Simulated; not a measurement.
# A SnSe2/CdBr2 heterostructure: alignment and tunnelling, part 2 of 4

Wanted: offsets, T(E) and decay with thickness for SnSe2/CdBr2. The lead is SnSe2 1T layers and the layer set into it CdBr2 1T layers, on a common net of side 3.84 Å (+0.0 % and -4.0 % against typed lattice constants near PBE's). Layer spacings come from each crystal relaxed along the normal on that net, and the joins take the mean spacing. The first steps treat the bulk crystals alone.

PBE+D3(BJ) DFT, plane waves, PAW files (the session's first sound run).

So far. Step 3 (The bulk crystal and its band edges, strain -0.04 …): The searched edges give 2.81 eV, as on the mesh.

**4. Relaxing along the normal, strain 0, crystal SnSe2 1T layers**

This step: PBE+D3(BJ) DFT, plane waves, PAW files.

System of this step: SnSe2. The structure is trigonal, space group P-3m1 (No. 164). Conventional cell: a = 3.840 Å, b = 3.840 Å, c = 6.140 Å, α = 90.00°, β = 90.00°, γ = 120.00°. Se has 3 Sn at 2.73 Å nearest. Nearest to Sn lie 6 Se at 2.73 Å. Farther neighbours and most contacts between anions are not listed.

The crystal is held to the common net and relaxed along the normal.

Input file input.yaml:

```yaml
crystal:
  lattice:
    - [3.84, 0.0, 0.0]
    - [-1.92, 3.3255375505, 0.0]
    - [0.0, 0.0, 6.14]
  atoms:
    - { symbol: Se, position: [0.3333333333, 0.6666666667, 0.0] }
    - { symbol: Sn, position: [0.0, 0.0, 0.2589576547] }
    - { symbol: Se, position: [0.6666666667, 0.3333333333, 0.5179153094] }
kpoints:
  mp_grid: { grid: [8, 8, 4] }
scf:
  occupations: { method: fixed }
  max_iter: 120
hamiltonian:
  xc: pbe
  dispersion: d3bj
output: {}
relax:
  f_tol: 0.01
  max_steps: 40
  cell: { fix: [a, b, angles] }
```

The run is started by

```bash
$ dft run input.yaml --threads 4 --pin off --max-ram 10240MiB --backend cpu --events-out ev --progress --plain --runs-dir out
```

Numbers of over 12 decimals in the logs are rounded to 6 here.

Output:

```text
[...]
Crystal: 3 atoms, lattice volume = 78.408 Å³
Basis set: ecut = 420 eV, 1545 PW (Γ), exchange–correlation on 54×54×90 points (8 copies of the dense FFT grid, shifted against one another)
Bands: 28, of which v1, the nominal top of the filled ones, is band 23 counted from 1 (22 counted from 0)
Symmetry: 12 space group operations
[...]
k-points: 35 of 256
[...]
SCF iter   1: F=—  HF=-16964.418404 eV  |F-HF|=—  |Δ(HF+E_count)|=         —  Δρ=1.57e-3  dr2=2.73e-3  ethr=1.77e-3  ⟨swp⟩=5.0  Hψ=3563  notcnv=0  defer=103
[...]
SCF iter   6: F=-16964.417361 eV  HF=-16964.417361 eV  |F-HF|=3.59e-8  |Δ(HF+E_count)|=   3.66e-7  Δρ=5.77e-6  dr2=3.53e-8  ethr=2.17e-10  ⟨swp⟩=4.6  Hψ=3552  notcnv=0
SCF 1 converged in 6 iterations: F = -16964.417361 eV  dr2 = 3.53e-8
[...]
relax step   1: F+E_penalty+E_count = -16964.41736132 eV  Δ(F+E_penalty+E_count) = +0.000e0 eV  max|allowed force component| = 6.854e-2 eV/Å  Δτ_max = 0.0000 Å  P = -0.180 GPa  Ω = 78.408 Å³  fix = [a, b, alpha, beta, gamma]  reactions: a -0.173, b -0.173 GPa  (6 SCF iters, dr2 threshold 1.00e-7 eV, accepted)
Crystal: 3 atoms, lattice volume = 77.136 Å³
Basis set: ecut = 420 eV, 1497 PW (Γ), exchange–correlation on 54×54×90 points (8 copies of the dense FFT grid, shifted against one another)
[...]
SCF iter   6: F=-16964.418781 eV  HF=-16964.418781 eV  |F-HF|=1.39e-7  |Δ(HF+E_count)|=   7.98e-7  Δρ=8.64e-6  dr2=1.02e-7  ethr=6.38e-10  ⟨swp⟩=4.5  Hψ=3523  notcnv=0
SCF 2 converged in 6 iterations: F = -16964.418781 eV  dr2 = 1.02e-7
relax step   2: F+E_penalty+E_count = -16964.41878130 eV  Δ(F+E_penalty+E_count) = -1.420e-3 eV  max|allowed force component| = 1.519e-1 eV/Å  Δτ_max = 0.0475 Å  P = -0.637 GPa  Ω = 77.136 Å³  energy of the carried Pulay correction = +2.724e-4 eV  fix = [a, b, alpha, beta, gamma]  reactions: a -0.416, b -0.416 GPa  (6 SCF iters, dr2 threshold 2.94e-7 eV, accepted)
Crystal: 3 atoms, lattice volume = 77.018 Å³
Basis set: ecut = 420 eV, 1485 PW (Γ), exchange–correlation on 54×54×90 points (8 copies of the dense FFT grid, shifted against one another)
[...]
SCF iter   5: F=-16964.421330 eV  HF=-16964.421330 eV  |F-HF|=6.62e-8  |Δ(HF+E_count)|=   1.83e-7  Δρ=1.22e-5  dr2=1.10e-7  ethr=6.52e-10  ⟨swp⟩=4.1  Hψ=3483  notcnv=0
SCF 3 converged in 5 iterations: F = -16964.421330 eV  dr2 = 1.10e-7
relax step   3: F+E_penalty+E_count = -16964.42133000 eV  Δ(F+E_penalty+E_count) = -2.549e-3 eV  max|allowed force component| = 2.738e-2 eV/Å  Δτ_max = 0.0114 Å  P = -0.184 GPa  Ω = 77.018 Å³  energy of the carried Pulay correction = +2.978e-4 eV  fix = [a, b, alpha, beta, gamma]  reactions: a -0.129, b -0.129 GPa  (5 SCF iters, dr2 threshold 3.00e-7 eV, accepted)
[...]
relax step   4: F+E_penalty+E_count = -16964.42160921 eV  Δ(F+E_penalty+E_count) = -2.792e-4 eV  max|allowed force component| = 2.837e-4 eV/Å  Δτ_max = 0.0026 Å  P = -0.007 GPa  Ω = 76.722 Å³  energy of the carried Pulay correction = +3.619e-4 eV  fix = [a, b, alpha, beta, gamma]  reactions: a -0.004, b -0.004 GPa  (4 SCF iters, dr2 threshold 2.14e-7 eV, accepted)
[...]
SCF iter   6: F=-16964.421277 eV  HF=-16964.421277 eV  |F-HF|=3.64e-12  |Δ(HF+E_count)|=  1.86e-10  Δρ=7.11e-8  dr2=7.69e-12  ethr=1.00e-12  ⟨swp⟩=6.2  Hψ=4319  notcnv=0
SCF 5 converged in 6 iterations: F = -16964.421277 eV  dr2 = 7.69e-12
relax step   5: F+E_penalty+E_count = -16964.42127696 eV  Δ(F+E_penalty+E_count) = +3.323e-4 eV  max|allowed force component| = 5.139e-4 eV/Å  Δτ_max = 0.0000 Å  P = -0.008 GPa  Ω = 76.722 Å³  fix = [a, b, alpha, beta, gamma]  reactions: a -0.003, b -0.003 GPa  stress off target by 1.64e-2 GPa on what of the cell is left free  SCF on the basis re-selected at this cell (its energy is not comparable with the rows above)  (6 SCF iters)
basis re-selected at this cell: Δ(F+E_penalty+E_count) = +3.323e-4 eV, ΔP = -0.001 GPa vs the last step (what re-selecting the basis moved, of the pressure what is left beyond the Pulay correction that the steps carried, after the strain that the cell walked since its last selection, with what the two solves' SCF thresholds leave and, on support functions, any second-order correction that the steps lacked; it is no m [...]
SCF converged after 6 iterations
Free energy (F): -16964.421277 eV
[...]
Internal energy: -16964.421277 eV  (E = F + TS)
E sigma→0 (E₀):  -16964.421277 eV
Fermi energy:    8.367442 eV
[...]
--- Forces (eV/Å), atoms counted from 1 ---
  atom   1  Se     0.00000000     0.00000000    -0.00051393
  atom   2  Sn     0.00000000     0.00000000     0.00000000
  atom   3  Se     0.00000000    -0.00000000     0.00051393
  max |Σ_I F_I| component: 4.63e-18 eV/Å
--- Stress (GPa, compression-positive) ---
       -0.003491       0.000000      -0.000000
        0.000000      -0.003491      -0.000000
        0.000000      -0.000000      -0.016415
  P = ⅓ Tr σ = -0.0078 GPa (-0.078 kbar)
--- Relaxed structure (4 steps of the walk, 4 accepted, 1 SCFs on fresh bases) ---
[...]
cell:  # Å, volume = 76.7221 Å³
    - [3.840000, 0, 0]
    - [-1.920000, 3.325538, 0]
    - [0, 0, 6.007965]
  atoms:
    - { symbol: Se, position: [0.333333, 0.666667, -0.00629753] }
    - { symbol: Sn, position: [0, 0, 0.2589576547] }
    - { symbol: Se, position: [0.666667, 0.333333, 0.524213] }
```

Elapsed: 3.2 s, on 4 threads of Intel Xeon Platinum 8488C (Sapphire Rapids), shared host; peak memory 0.5 GiB; 11 s of CPU time.

Step by step:

| step | energy less that of the first step (eV) | largest force component (eV/Å) | pressure (GPa) | volume (Å³) |
| --- | --- | --- | --- | --- |
| 1 | 0.0000 | 0.0685 | -0.18 | 78.41 |
| 2 | -0.0014 | 0.1519 | -0.64 | 77.14 |
| 3 | -0.0040 | 0.0274 | -0.18 | 77.02 |
| 4 | -0.0042 | 0.0003 | -0.01 | 76.72 |
| 5* | -0.0039 | 0.0005 | -0.01 | 76.72 |

Relaxation steps marked * repeat the geometry before them on a plane-wave basis chosen anew for their cell, so energy and pressure can jump there.

Forces are held to the 12 operations that the run works with; a distortion that breaks them can't arise in this run.

| conventional cell, symmetrised | before | after | change |
| --- | --- | --- | --- |
| a (Å) | 3.840 | 3.840 | -0.0 % |
| b (Å) | 3.840 | 3.840 | -0.0 % |
| c (Å) | 6.140 | 6.008 | -2.2 % |
| volume (Å³/atom) | 26.14 | 25.57 | -2.2 % |

The atoms that moved most (Å, as changes of fractional coordinates times the final cell):

| atom | dx | dy | dz | length |
| --- | --- | --- | --- | --- |
| Se1 | 0.000 | 0.000 | -0.038 | 0.038 |
| Se3 | 0.000 | 0.000 | 0.038 | 0.038 |

Final coordinates:

```cif
data_structure
_symmetry_space_group_name_H-M 'P 1'
_symmetry_Int_Tables_number 1
_cell_length_a 3.8400
_cell_length_b 3.8400
_cell_length_c 6.0080
_cell_angle_alpha 90.000
_cell_angle_beta 90.000
_cell_angle_gamma 120.000
_cell_volume 76.72
loop_
_atom_site_label
_atom_site_type_symbol
_atom_site_fract_x
_atom_site_fract_y
_atom_site_fract_z
_atom_site_occupancy
Se1 Se 0.33333 0.66667 0.99370 1
Sn2 Sn 0.00000 0.00000 0.25896 1
Se3 Se 0.66667 0.33333 0.52421 1
```

This step gave:

```yaml
free_energy: -16964.4213 eV
fermi_energy: 8.367 eV
pressure: -0.007799 GPa
```

The relaxation ends with a largest force component of 5.1e-4 eV/Å.

**5. The bulk crystal and its band edges, strain 0, crystal SnSe2 1T layers**

This step: PBE DFT, plane waves, PAW files.

The band edges of the next crystal.

Input file input.yaml:

```yaml
crystal:
  lattice:
    - [3.84, 0.0, 0.0]
    - [-1.92, 3.3255375505, 0.0]
    - [0.0, 0.0, 6.0079649868]
  atoms:
    - { symbol: Se, position: [0.3333333333, 0.6666666667, -0.0062975331] }
    - { symbol: Sn, position: [0.0, 0.0, 0.2589576547] }
    - { symbol: Se, position: [0.6666666667, 0.3333333333, 0.5242128425] }
kpoints:
  mp_grid: { grid: [8, 8, 4] }
  band_path: { path: [VBM, CBM], npoints: 24 }
scf:
  occupations: { method: fixed }
  max_iter: 120
hamiltonian:
  xc: pbe
output:
  eigenvalues: true
checkpoint:
  write: SnSe2.run
  compress: false
  write_wavefunctions: false
```

Output:

```text
[...]
Crystal: 3 atoms, lattice volume = 76.722 Å³
Basis set: ecut = 420 eV, 1485 PW (Γ)
Bands: 28, of which v1, the nominal top of the filled ones, is band 23 counted from 1 (22 counted from 0)
Symmetry: 12 space group operations
[...]
k-points: 35 of 256
[...]
SCF iter   1: F=—  HF=-16963.330182 eV  |F-HF|=—  |Δ(HF+E_count)|=         —  Δρ=1.69e-3  dr2=2.87e-3  ethr=1.77e-3  ⟨swp⟩=5.0  Hψ=3558  notcnv=0  defer=101
[...]
SCF iter   6: F=-16963.329085 eV  HF=-16963.329084 eV  |F-HF|=5.71e-8  |Δ(HF+E_count)|=   5.73e-7  Δρ=6.52e-6  dr2=4.23e-8  ethr=2.17e-10  ⟨swp⟩=8.7  Hψ=4600  notcnv=0
SCF 1 converged in 6 iterations: F = -16963.329085 eV  dr2 = 4.23e-8
[...]
SCF converged after 6 iterations
Free energy (F): -16963.329085 eV
[...]
Internal energy: -16963.329085 eV  (E = F + TS)
E sigma→0 (E₀):  -16963.329085 eV
Fermi energy:    8.367428 eV
[...]
--- Band table (eV; the first three rows and the last of 35) ---
  k-point 0: bands = [... 19 lower, 7.6737, 7.8383, 7.8383, 8.2751, 9.0974, 11.3161, 12.8804, 12.8804, ... 1 higher]
  k-point 1: bands = [... 19 lower, 7.5641, 7.5641, 7.9945, 7.9945, 10.1351, 11.2985, 12.6806, 12.6806, ... 1 higher]
  k-point 2: bands = [... 19 lower, 7.5063, 7.5063, 8.1010, 8.1010, 10.7885, 11.1691, 12.4949, 12.4949, ... 1 higher]
  k-point 34: bands = [... 19 lower, 4.2760, 4.8705, 7.8828, 7.9757, 10.3922, 12.6036, 12.7558, 14.0468, ... 1 higher]
```

It took 3.5 s on 4 threads; peak memory 0.45 GiB.

This step gave:

```
free energy         : -16963.3291 eV
gap on the k-mesh   : 0.5826 eV
gap on path         : 0.3346 eV, by band count; negative where bands overlap
edge places on path : 0, 0.7182 1/A along the path
```

The electronic bands at the labelled points (eV, zero at the Fermi level (highest filled level under fixed occupations); # counts the bands kept):

| point | #3 | #4 | #5 | #6 | #7 | #8 | #9 | #10 |
| --- | --- | --- | --- | --- | --- | --- | --- | --- |
| VBM | -1.77 | -0.68 | -0.60 | 0.05 | 1.84 | 3.73 | 4.03 | 4.77 |
| halfway | -2.73 | -1.94 | -0.94 | -0.38 | 1.23 | 4.13 | 5.26 | 6.13 |
| CBM | -2.38 | -2.32 | -1.12 | -0.81 | 0.39 | 4.09 | 5.31 | 5.76 |

The searched edges give 0.335 eV, under the 0.583 eV of the mesh, which misses an edge.

[end of part 2 of 4]

[Logs are printed without paths, hosts, clocks, repeated set-up lines and the standing remarks that a program may print on its own settings, such as how far it seeks lower states.]

[Hosts, paths, dates, database ids (printed as entryN), source tags and the programs' standing remarks are cut or masked in the printed files.]
